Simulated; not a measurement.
# The potential step between two gates: 2H-WS2 under Sc2COS MXene, AC

Two oppositely charged gates put a neutral stack in a displacement field D. The voltage between them is D/ε₀ times an electrical distance, shorter than the real one because the stack screens.

**Method.** Plane waves with PAW datasets (the program's set soft_2), PBE-D3(BJ); isolated slab, charged sheets 6 Å from the outer atoms behind model barriers, atoms held. Voltages count from the uncharged case.

```
  run  D/ε₀ (V/nm)  step in an electron's potential, upper less lower gate (eV)
run 1       −1.810                                                       −1.953
run 2        0.000                                                        0.000
run 3        0.905                                                        0.980
run 4        1.810                                                        1.962
run 5        2.714                                                        2.946
run 6        3.619                                                            ?
```

**Question.** What value belongs in the row marked “?”, and how far can the other rows tell?

A least-squares line through the 5 rows shown has slope 1.0828 and intercept 0.0033; no row lies more than 0.004 eV off it. The size of the slope, 1.083 nm, is the electrical distance; the sheets are 2.332 nm apart, and screening reaches beyond the outer atoms. At 3.619 it gives 1.0828 × 3.619 + 0.0033 = 3.922 eV, beyond the rows fitted. Rounding and scatter of the rows alone allow about ±0.005 eV there.

The run itself gives 3.931 eV: a miss of +0.009 eV, or 0.2 % of the value. Screening stays linear to within 1 % over this range.

**Limits.** The gates are model sheets, not atoms. Spin-orbit coupling is left out, which changes the bands of elements this heavy.

Wall times in the study that this comes from, which may hold more runs than are used here (PBE-D3(BJ), Sc2WCS3O, 8 atoms, cutoff 420 eV), all on 4 threads of AMD EPYC 7R13 (Zen 3), shared host:

| run | k-mesh | runs | wall time |
| --- | --- | --- | --- |
| cell relaxation | 12×12×1 | 1 | 87 s |
| SCF, bands and DOS | 30×30×1 | 3 | 76 s to 1.7 min each |
| SCF and bands | 30×30×1 | 3 | 99 s to 1.8 min each |

[Logs are printed without paths, hosts, clocks, repeated set-up lines and the standing remarks that a program may print on its own settings, such as how far it seeks lower states.]
